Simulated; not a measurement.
Records of electronic-structure calculations.

**C (Fd-3m):BV (0), core-level shifts**

The cell holds 63 atoms: 62 C and 1 B. Cell: a = 7.063 Å, b = 7.063 Å, c = 7.063 Å, α = 90.0°, β = 90.0°, γ = 90.0°. It derives from C (space group Fd-3m). Nearest the centre at fractional (0.438, 0.438, 0.562): B16 at 0.80 Å, C27 at 1.94 Å, C12 at 1.94 Å, C42 at 1.94 Å, C38 at 2.02 Å, C23 at 2.02 Å, C60 at 2.02 Å, C34 at 2.59 Å.

```yaml
method: plane-wave PAW DFT, LDA; core-level binding energies by total-energy differences with a full core hole, atom by atom
program: unnamed code
settings: cutoff 420 eV, 1×1×1 k-mesh, smearing width 0.01 eV, host energy dense -242.993 eV/atom, host miss at planned k 0.0928277 eV/atom, planned k 1x1x1 Gamma-centred, labelled C_a: 0, B_b: 15, C_c: 26, C_d: 37, C_e: 33, C_f: 50, distances C_a: 5.351, B_b: 0.804, C_c: 1.942, C_d: 2.016, C_e: 2.594, C_f: 3.119 Å, PAW set soft 2, cell from the host's, relaxed in a run of its own
cost: 1 run, 44 s in all on 4 threads of Arm Neoverse V2, shared host (the runs of this entry)
notes: In doubt: the core-hole state may not be the lowest, which bears on core levels. The run is spin-polarised, with a total moment of 1.00 μB a cell (absolute 1.15). One k-point samples the zone, so gaps and level spacings can miss the band edges. Limits: sampling at the zone centre alone can move energies of charged and open-shell states by tenths of an eV or more in cells of this size; the images are only 7.1 Å apart; LDA makes the gap too small and tends to spread out bound carriers.
shift_of_c_1s_on_c38_2p0_a_from_the_centre: -1.92 eV
shift_of_c_1s_on_c27_1p9_a_from_the_centre: -1.00 eV
shift_of_c_1s_on_c34_2p6_a_from_the_centre: -0.13 eV
shift_of_c_1s_on_c51_3p1_a_from_the_centre: -0.06 eV
```

The largest shift is -1.92 eV, on C38: a lower binding energy, as for an atom that has gained charge or whose hole is screened by the defect's electrons. Total-energy differences hold the final-state screening. The far atom is only some ångströms off, so it stands for the bulk roughly; holes see their images.

[Logs are printed without paths, hosts, clocks, repeated set-up lines and the standing remarks that a program may print on its own settings, such as how far it seeks lower states.]

[Hosts, paths, dates, database ids (printed as entryN), source tags and the programs' standing remarks are cut or masked in the printed files.]
